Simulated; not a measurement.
## linear Be chain: one chain at several levels of theory

How many channels does the linear Be chain carry, and how sure is the answer?

Calculated with an electronic-structure code; DFT PBE, plane waves, PAW; relaxation of a chain's period, in the first sound run; inputs show where later runs differ.

## 1. The structure

The cell holds 1 atom: 1 Be. Its edges and angles: a = 7.500 Å, b = 7.500 Å, c = 1.786 Å, α = 90.0°, β = 90.0°, γ = 90.0°. Vacuum lies along a and b. The structure's axis is c.

## 2. The relaxed wire, level PBE, cutoff 420 eV

Band widths follow the bond lengths, so the chain is relaxed first. The atoms and the third cell vector are free; the box across stays fixed as vacuum. Moments are seeded so that a magnetic state can form if it lies lower. A Fermi-Dirac smearing is set since the result may be a metal. The pressure printed is a third of the stress's trace over the whole box, vacuum included; only the stress along the axis is relaxed.

File input.yaml:

```yaml
crystal:
  lattice:
    - [7.5, 0.0, 0.0]
    - [0.0, 7.5, 0.0]
    - [0.0, 0.0, 1.7856]
  atoms:
    - { symbol: Be, position: [0.5, 0.5, 0.0], spin: 0.5 }
magnetization:
  spin_polarized: true
kpoints:
  mp_grid: { grid: [1, 1, 45] }
scf:
  occupations: { method: fermi_dirac, width: 0.05 }
hamiltonian:
  xc: pbe
relax:
  cell: { fix: [a, b, alpha, beta, gamma] }
  max_steps: 60
```

Command:

```bash
$ dft run input.yaml --threads 4 --pin off --max-ram 8192MiB --backend cpu --events-out ev --progress --plain --runs-dir out
```

Numbers of over 12 decimals in the logs are rounded to 6 here.

What it wrote:

```text
Engine: dft, x86_64-unknown-linux-gnu
Pseudopotentials: kind: paw
Pseudopotential: Be, paw, valence charge 2, recommended cutoff 420 eV (normal), Be.paw
Functional definition: PBE
  parameter kappa = 0.804
  parameter beta = 0.066725
  exchange = pbe_x(kappa = kappa, mu = beta*pi^2/3)
  correlation = pbe_c(beta = beta)
Crystal: 1 atoms, lattice volume = 100.440 Å³
Basis set: ecut = 420 eV, 1925 PW (Γ), exchange–correlation on 108×108×24 points (8 copies of the dense FFT grid, shifted against one another)
Bands: 6, of which v1, the nominal top of the filled ones, is band 1 counted from 1 (0 counted from 0)
Symmetry: 16 space group operations
Space group: P4/mmm (ITA 123), of the structure as read, at distance tolerance 4.6e-5 Å
Magnetic group: BNS 123.339 (UNI 999), of the structure as read, at distance tolerance 4.6e-5 Å
k-points: 23 of 45
Non-local potential: Be, projectors of the file, l = 0: 2, l = 1: 2, l = 2: 1
PAW form: soft (Blöchl's): semilocal exchange-correlation on the pseudo side does not see the compensation charge
PAW one-centre angular grid: Be, 110 points (default); XC on 64 Gauss nodes
Initial density: superposition of atomic densities (neutral atoms: chi_scale 0, normalization atom)
Starting moments: Σ|m| = 0.5 μB on 1 of 1 site
Initial wavefunctions: pseudopotential atomic-orbital guess
Functional: x = pbe(κ = 0.804, μ = 0.219515), c = pbe(β = 0.066725)
SCF iter   1: F=—  HF=-90.398071 eV  |F-HF|=—  |Δ(HF+E_count)|=         —  Δρ=2.21e-2 (↑1.75e-2 ↓2.21e-2)  dr2=2.02e0  dr2_m=3.43e-2  M=0.004 μB ∫|m|=0.012 μB  β_m=0.30  ethr=3.10e-3  ⟨swp⟩=5.9  Hψ=3083  notcnv=0
preconditioner: auto → none  [insulator: Δε(μ)=0.378 eV  Ē_g=9.934 eV  σ=0.050 eV  W_gap=0.95  n_scr=8 (ndim 8)  ℏωp=5.2 eV  f_vac=0.490  D(μ)=0.08/eV (n_scr^D=0)  ε∞_Penn≈1.3]
SCF iter   2: F=—  HF=-89.950311 eV  |F-HF|=—  |Δ(HF+E_count)|=   4.48e-1  Δρ=1.11e-2 (↑1.02e-2 ↓1.11e-2)  dr2=5.73e-1  dr2_m=7.03e-3  M=0.117 μB ∫|m|=0.117 μB  β_m=0.30  ethr=3.10e-3  ⟨swp⟩=2.5  Hψ=876  notcnv=0  defer=28
preconditioner: auto → LDOS  [metal: Δε(μ)=0.019 eV  Ē_g=9.163 eV  σ=0.050 eV  W_gap=0.09  n_scr=8 (ndim 8)  ℏωp=5.2 eV  f_vac=0.525  D(μ)=1.29/eV (n_scr^D=8)]
spin=Collinear: LDOS preconditioning applied to the charge; magnetization (m = ρ↑ − ρ↓) channel mixes plain (no charge-response kernel on spin).
SCF iter   3: F=—  HF=-89.830781 eV  |F-HF|=—  |Δ(HF+E_count)|=   1.20e-1  Δρ=3.84e-3 (↑2.91e-3 ↓3.84e-3)  dr2=7.64e-2  dr2_m=8.79e-4  M=0.364 μB ∫|m|=0.364 μB  β_m=1.00  ethr=3.10e-3  ⟨swp⟩=2.5  Hψ=516  notcnv=0  defer=28
SCF iter   4: F=—  HF=-89.813281 eV  |F-HF|=—  |Δ(HF+E_count)|=   1.75e-2  Δρ=2.35e-3 (↑2.35e-3 ↓7.82e-4)  dr2=3.58e-3  dr2_m=1.77e-3  M=0.360 μB ∫|m|=0.360 μB  β_m=1.00  ethr=3.10e-3  ⟨swp⟩=2.8  Hψ=444  notcnv=0  defer=28
SCF iter   5: F=—  HF=-89.819993 eV  |F-HF|=—  |Δ(HF+E_count)|=   6.71e-3  Δρ=1.61e-3 (↑6.78e-4 ↓1.61e-3)  dr2=2.90e-3  dr2_m=1.02e-3  M=0.405 μB ∫|m|=0.405 μB  β_m=1.00  ethr=1.79e-4  ⟨swp⟩=2.3  Hψ=519  notcnv=0  defer=33
SCF iter   6: F=—  HF=-89.821636 eV  |F-HF|=—  |Δ(HF+E_count)|=   1.64e-3  Δρ=1.03e-3 (↑3.94e-4 ↓1.03e-3)  dr2=1.19e-3  dr2_m=3.36e-4  M=0.427 μB ∫|m|=0.427 μB  β_m=1.00  ethr=1.45e-4  ⟨swp⟩=2.1  Hψ=374  notcnv=0  defer=33
SCF iter   7: F=—  HF=-89.822060 eV  |F-HF|=—  |Δ(HF+E_count)|=   4.24e-4  Δρ=4.29e-4 (↑4.29e-4 ↓1.16e-4)  dr2=2.75e-4  dr2_m=3.19e-5  M=0.429 μB ∫|m|=0.429 μB  β_m=1.00  ethr=5.93e-5  ⟨swp⟩=2.1  Hψ=484  notcnv=0  defer=33
SCF iter   8: F=—  HF=-89.821986 eV  |F-HF|=—  |Δ(HF+E_count)|=   7.37e-5  Δρ=2.81e-4 (↑2.81e-4 ↓1.15e-4)  dr2=1.98e-4  dr2_m=7.44e-6  M=0.431 μB ∫|m|=0.431 μB  β_m=0.30  ethr=1.38e-5  ⟨swp⟩=1.9  Hψ=293  notcnv=0  defer=33
Mixer restart at iter 8: flushing history
spin-set hold released at iteration 8 (site moments contracting): the magnetisation degrees of freedom join the quasi-Newton model from the next iteration; the mixer history was flushed
SCF iter   9: F=—  HF=-89.821925 eV  |F-HF|=—  |Δ(HF+E_count)|=   6.16e-5  Δρ=2.12e-4 (↑2.12e-4 ↓9.18e-5)  dr2=1.21e-4  dr2_m=3.96e-6  M=0.431 μB ∫|m|=0.431 μB  β_m=0.65  ethr=9.92e-6  ⟨swp⟩=1.4  Hψ=263  notcnv=0  defer=33
SCF iter  10: F=—  HF=-89.821849 eV  |F-HF|=—  |Δ(HF+E_count)|=   7.60e-5  Δρ=4.09e-5 (↑4.09e-5 ↓3.39e-5)  dr2=4.17e-6  dr2_m=9.90e-8  M=0.433 μB ∫|m|=0.433 μB  β_m=0.82  ethr=6.05e-6  ⟨swp⟩=2.0  Hψ=297  notcnv=0  defer=33
SCF iter  11: F=—  HF=-89.821608 eV  |F-HF|=—  |Δ(HF+E_count)|=   2.41e-4  Δρ=1.16e-5 (↑1.05e-5 ↓1.16e-5)  dr2=2.21e-7  dr2_m=4.86e-8  M=0.434 μB ∫|m|=0.434 μB  β_m=0.91  ethr=2.09e-7  ⟨swp⟩=2.0  Hψ=455  notcnv=0  defer=33
SCF iter  12: F=—  HF=-89.821608 eV  |F-HF|=—  |Δ(HF+E_count)|=   2.83e-7  Δρ=5.73e-6 (↑3.98e-6 ↓5.73e-6)  dr2=3.59e-8  dr2_m=8.83e-9  M=0.434 μB ∫|m|=0.434 μB  β_m=0.96  ethr=5.00e-9  ⟨swp⟩=3.7  Hψ=530  notcnv=0
SCF iter  13: F=—  HF=-89.821608 eV  |F-HF|=—  |Δ(HF+E_count)|=   5.81e-8  Δρ=1.00e-6 (↑4.52e-7 ↓1.00e-6)  dr2=9.09e-10  dr2_m=2.59e-10  M=0.434 μB ∫|m|=0.434 μB  β_m=0.98  ethr=1.80e-9  ⟨swp⟩=3.2  Hψ=505  notcnv=0
SCF iter  14: F=-89.821608 eV  HF=-89.821608 eV  |F-HF|=3.60e-11  |Δ(HF+E_count)|=   1.17e-9  Δρ=9.46e-8 (↑6.00e-8 ↓9.46e-8)  dr2=8.61e-12  dr2_m=4.07e-12  M=0.434 μB ∫|m|=0.434 μB  ethr=4.54e-11  ⟨swp⟩=2.8  Hψ=478  notcnv=0
SCF 1 converged in 14 iterations: F = -89.821608 eV  dr2 = 8.61e-12
  greatest PAW one-centre occupation: 0.578 electrons in one spin orbital (limit 2), on the Be atom at site 0 (counted from 0), in its partial waves of l = 1
relax step   1: F+E_penalty+E_count = -89.82160799 eV  Δ(F+E_penalty+E_count) = +0.000e0 eV  max|allowed force component| = 0.000e0 eV/Å  Δτ_max = 0.0000 Å  P = +3.324 GPa  Ω = 100.440 Å³  fix = [a, b, alpha, beta, gamma]  reactions: a -0.010, b -0.010 GPa  (14 SCF iters, dr2 threshold 1.00e-7 eV, accepted)
Crystal: 1 atoms, lattice volume = 105.336 Å³
Basis set: ecut = 420 eV, 2031 PW (Γ), exchange–correlation on 108×108×24 points (8 copies of the dense FFT grid, shifted against one another)
Initial density: handed on by an earlier stage of this run
Starting moments: Σ|m| = 0.5 μB on 1 of 1 site; this step starts from the density that it was given
Initial wavefunctions: those handed on with the density
iter 1 solved again at ethr=5.01e-4 eV; its pass at ethr=3.10e-3 eV (dr2=1.00e-2 eV) is discarded
SCF iter   1: F=—  HF=-90.074686 eV  |F-HF|=—  |Δ(HF+E_count)|=         —  Δρ=2.06e-3 (↑2.06e-3 ↓5.84e-4)  dr2=9.62e-3  dr2_m=7.95e-4  M=0.388 μB ∫|m|=0.388 μB  β_m=0.30  ethr=5.01e-4  ⟨swp⟩=1.0  Hψ=3504  notcnv=0
[...]
SCF iter  12: F=-90.243271 eV  HF=-90.243271 eV  |F-HF|=1.99e-12  |Δ(HF+E_count)|=  3.07e-10  Δρ=4.32e-8 (↑4.32e-8 ↓2.66e-8)  dr2=1.71e-12  dr2_m=1.02e-12  M=0.095 μB ∫|m|=0.095 μB  ethr=1.00e-12  ⟨swp⟩=1.0  Hψ=756  notcnv=0
SCF 3 converged in 12 iterations: F = -90.243271 eV  dr2 = 1.71e-12
  greatest PAW one-centre occupation: 0.463 electrons in one spin orbital (limit 2), on the Be atom at site 0 (counted from 0), in its partial waves of l = 0
relax step   3: F+E_penalty+E_count = -90.24327053 eV  Δ(F+E_penalty+E_count) = -1.676e-1 eV  max|allowed force component| = 0.000e0 eV/Å  Δτ_max = 0.0000 Å  P = +1.412 GPa  Ω = 110.233 Å³  energy of the carried Pulay correction = -2.129e-4 eV  fix = [a, b, alpha, beta, gamma]  reactions: a -0.064, b -0.064 GPa  (12 SCF iters, dr2 threshold 1.00e-7 eV, accepted)
[...]
relax step   4: F+E_penalty+E_count = -90.34524456 eV  Δ(F+E_penalty+E_count) = -1.020e-1 eV  max|allowed force component| = 0.000e0 eV/Å  Δτ_max = 0.0000 Å  P = +0.658 GPa  Ω = 115.255 Å³  energy of the carried Pulay correction = -3.177e-4 eV  fix = [a, b, alpha, beta, gamma]  reactions: a -0.087, b -0.087 GPa  (9 SCF iters, dr2 threshold 1.00e-7 eV, accepted)
[...]
relax step   5: F+E_penalty+E_count = -90.38177986 eV  Δ(F+E_penalty+E_count) = -3.654e-2 eV  max|allowed force component| = 0.000e0 eV/Å  Δτ_max = 0.0000 Å  P = +0.048 GPa  Ω = 120.122 Å³  energy of the carried Pulay correction = -4.167e-4 eV  fix = [a, b, alpha, beta, gamma]  reactions: a -0.095, b -0.095 GPa  (8 SCF iters, dr2 threshold 1.00e-7 eV, accepted)
[...]
relax step   6: F+E_penalty+E_count = -90.38281929 eV  Δ(F+E_penalty+E_count) = -1.039e-3 eV  max|allowed force component| = 0.000e0 eV/Å  Δτ_max = 0.0000 Å  P = -0.053 GPa  Ω = 121.048 Å³  energy of the carried Pulay correction = -4.352e-4 eV  fix = [a, b, alpha, beta, gamma]  reactions: a -0.096, b -0.096 GPa  (6 SCF iters, dr2 threshold 1.00e-7 eV, accepted)
[...]
relax step   7: F+E_penalty+E_count = -90.38494445 eV  Δ(F+E_penalty+E_count) = -2.125e-3 eV  max|allowed force component| = 0.000e0 eV/Å  Δτ_max = 0.0000 Å  P = -0.038 GPa  Ω = 121.048 Å³  fix = [a, b, alpha, beta, gamma]  reactions: a -0.091, b -0.091 GPa  stress off target by 6.68e-2 GPa on what of the cell is left free  SCF on the basis re-selected at this cell (its energy is not comparable with the rows above)  (5 SCF iters)
[...]
relax step   8: F+E_penalty+E_count = -90.38498598 eV  Δ(F+E_penalty+E_count) = -4.153e-5 eV  max|allowed force component| = 0.000e0 eV/Å  Δτ_max = 0.0000 Å  P = -0.059 GPa  Ω = 121.249 Å³  energy of the carried Pulay correction = -3.040e-6 eV  fix = [a, b, alpha, beta, gamma]  reactions: a -0.091, b -0.091 GPa  (6 SCF iters, dr2 threshold 1.11e-8 eV, accepted)
iter 1 solved again at ethr=1.03e-6 eV; its pass at ethr=3.10e-3 eV (dr2=2.05e-5 eV) is discarded
SCF iter   1: F=—  HF=-90.384990 eV  |F-HF|=—  |Δ(HF+E_count)|=         —  Δρ=3.86e-7 (↑3.82e-7 ↓3.86e-7)  dr2=9.54e-11  dr2_m=5.80e-14  M=-0.000 μB ∫|m|=0.000 μB  β_m=0.30  ethr=1.03e-6  ⟨swp⟩=2.4  Hψ=3428  notcnv=0
eigensolver tolerance schedule: the retry pair's looser diagonalisation over-reported the residual by 215199.54 of it (diagonalisation noise at an unbounded share of the residual, at the tolerance the schedule requests for it); recorded, not acted on — ethr = c·dr2/N_el stays at c = 1.0e-1
preconditioner: auto → none  [insulator: Δε(μ)=0.408 eV  Ē_g=7.047 eV  σ=0.050 eV  W_gap=0.96  n_scr=8 (ndim 8)  ℏωp=4.8 eV  f_vac=0.559  D(μ)=0.11/eV (n_scr^D=0)  ε∞_Penn≈1.5]
SCF iter   2: F=—  HF=-90.384990 eV  |F-HF|=—  |Δ(HF+E_count)|=   5.98e-8  Δρ=2.49e-7 (↑2.49e-7 ↓2.48e-7)  dr2=2.85e-11  dr2_m=3.80e-14  M=-0.000 μB ∫|m|=0.000 μB  β_m=0.36  ethr=4.77e-12  ⟨swp⟩=3.3  Hψ=408  notcnv=0
SCF iter   3: F=—  HF=-90.384990 eV  |F-HF|=—  |Δ(HF+E_count)|=   1.09e-8  Δρ=1.61e-7 (↑1.61e-7 ↓1.60e-7)  dr2=1.15e-11  dr2_m=2.14e-14  M=-0.000 μB ∫|m|=0.000 μB  β_m=0.67  ethr=1.00e-12  ⟨swp⟩=5.0  Hψ=622  notcnv=0
SCF iter   4: F=-90.384990 eV  HF=-90.384990 eV  |F-HF|=1.79e-12  |Δ(HF+E_count)|=   1.45e-8  Δρ=5.47e-9 (↑4.82e-9 ↓5.47e-9)  dr2=3.03e-14  dr2_m=1.12e-15  M=-0.000 μB ∫|m|=0.000 μB  ethr=1.00e-12  ⟨swp⟩=6.5  Hψ=740  notcnv=0
the starting moments were not kept: the SCF closed with an absolute magnetisation of 2.6e-8 μB, where they sum to 0.5 μB in size (1 site). That is at most 0.1 of that sum. Measured as dr2_m measures the in/out step, that magnetisation stands 2.0e-16 eV from none, at or under the dr2_threshold of 1.0e-11 eV: it is no larger than a step whose dr2_m would equal this threshold.
SCF 9 converged in 4 iterations: F = -90.384990 eV  dr2 = 3.03e-14
relax step   9: F+E_penalty+E_count = -90.38498971 eV  Δ(F+E_penalty+E_count) = -3.737e-6 eV  max|allowed force component| = 0.000e0 eV/Å  Δτ_max = 0.0000 Å  P = -0.059 GPa  Ω = 121.249 Å³  fix = [a, b, alpha, beta, gamma]  reactions: a -0.091, b -0.091 GPa  stress off target by 4.54e-3 GPa on what of the cell is left free  SCF on the basis re-selected at this cell (its energy is not comparable with the rows above)  (4 SCF iters)
basis re-selected at this cell: Δ(F+E_penalty+E_count) = -3.737e-6 eV, ΔP = +0.000 GPa vs the last step (what re-selecting the basis moved, of the pressure what is left beyond the Pulay correction that the steps carried, after the strain that the cell walked since its last selection, with what the two solves' SCF thresholds leave and, on support functions, any second-order correction that the steps lacked; it is no measure of the basis error at this ecutwfc). This SCF's stress stands 4.54e-3 GPa from its target on what of the cell is left free (relax.cell.stress_tol is 5.00e-2 GPa) and its largest allowed force component is 0.00e0 eV/Å (relax.f_tol is 1.00e-2 eV/Å): [rest of the remark cut]
SCF converged after 4 iterations
Magnetization: -0.0000 μB (1.0000 up, 1.0000 down)
Absolute magnetization: 0.0000 μB (∫|ρ↑−ρ↓|, with the PAW one-centre terms)
Spin contamination: 0.0000 ħ² per cell (⟨S²⟩ above its minimum at these occupations)
Per-site moments (μB) at R_I (Å): [(-6.392260192395992e-9, 0.889160)]
Free energy (F): -90.384990 eV
Harris-Foulkes:  -90.384990 eV  (|F-HF|=1.79e-12)
Internal energy: -90.383388 eV  (E = F + TS)
E sigma→0 (E₀):  -90.384189 eV
Entropy (-TS):   -0.001602 eV (-1.602 meV/atom)
Fermi energy:    -2.366432 eV
--- Per-component energies (eV) ---
  E_band       = -9.460112
  E_kinetic    = 15.191227
  E_local      = -48.256724  (includes V_loc(G=0)·N_el)
  E_nonlocal   = 5.845363
  E_hartree    = 18.012009
  E_xc         = -16.741741
  E_vxc        = -16.730265  (∫ρ·V_xc dr)
  E_paw        = -59.634336  (= ΣΔE_a)
  E_vpaw       = -1.533732  (= ΣTr[D̂ρ^β])
  E_aug_tail   = -0.000000  (compensation charges beyond the density's cutoff)
  E_ewald      = -4.799185
  E_smearing   = -0.001602  (= −TS)
  E_closure    = 0.000000  (closes the sum)
  Σ components = -90.384990   (vs F -90.384990, Δ=0.00e0)
--- Forces (eV/Å), atoms counted from 1 ---
  atom   1  Be     0.00000000     0.00000000     0.00000000
  max |Σ_I F_I| component: 1.58e-30 eV/Å
--- Stress (GPa, compression-positive) ---
       -0.090937       0.000000       0.000000
        0.000000      -0.090937       0.000000
        0.000000       0.000000       0.004545
  P = ⅓ Tr σ = -0.0591 GPa (-0.591 kbar)
--- Relaxed structure (7 steps of the walk, 7 accepted, 2 SCFs on fresh bases) ---
  F+E_penalty+E_count = -90.38498971 eV   max|allowed force component| = 0.000e0 eV/Å   (the final SCF, on the basis selected at the relaxed cell)
  cell:  # Å, volume = 121.2491 Å³
    - [7.5, 0.0, 0.0]
    - [0.0, 7.5, 0.0]
    - [0.0, 0.0, 2.155539]
  atoms:
    - { symbol: Be, position: [0.5, 0.5, 0.0] }
```

Run time: 8.7 s. Hardware: 4 threads of Intel Xeon 6975P-C (Granite Rapids), shared host; peak memory 0.37 GiB; 16 s of CPU time.

Step by step:

```tsv
step	energy less that of the first step (eV)	largest force component (eV/Å)	pressure (GPa)	volume (Å³)
1	0.0000	0.0000	3.32	100.44
2	-0.2541	0.0000	2.24	105.34
3	-0.4217	0.0000	1.41	110.23
4	-0.5236	0.0000	0.66	115.25
5	-0.5602	0.0000	0.05	120.12
6	-0.5612	0.0000	-0.05	121.05
7*	-0.5633	0.0000	-0.04	121.05
8	-0.5634	0.0000	-0.06	121.25
9*	-0.5634	0.0000	-0.06	121.25
```

Relaxation steps marked * repeat the geometry before them on a plane-wave basis chosen anew for their cell, so energy and pressure can jump there.

```tsv
cell as run	before	after	change
c (Å)	1.786	2.156	+20.7 %
```

Final coordinates:

```xyz
1
Lattice="7.5000 0.0000 0.0000 0.0000 7.5000 0.0000 0.0000 0.0000 2.1555" Properties=species:S:1:pos:R:3
Be    3.7500    3.7500    0.0000
```

This step gave:

| Item | Value |
| --- | --- |
| energy at zero smearing | -90.3842 eV |
| cell length along the wire | 2.156 Å |

The cell's length comes to 2.156 Å with no moment. That is +21 % against the start, more than a small adjustment.

The cell grew by 20.7 % in its periodic edges.

(Continued in part 2 of 4.)

[Logs are printed without paths, hosts, clocks, repeated set-up lines and the standing remarks that a program may print on its own settings, such as how far it seeks lower states.]

[Hosts, paths, dates, database ids (printed as entryN), source tags and the programs' standing remarks are cut or masked in the printed files.]
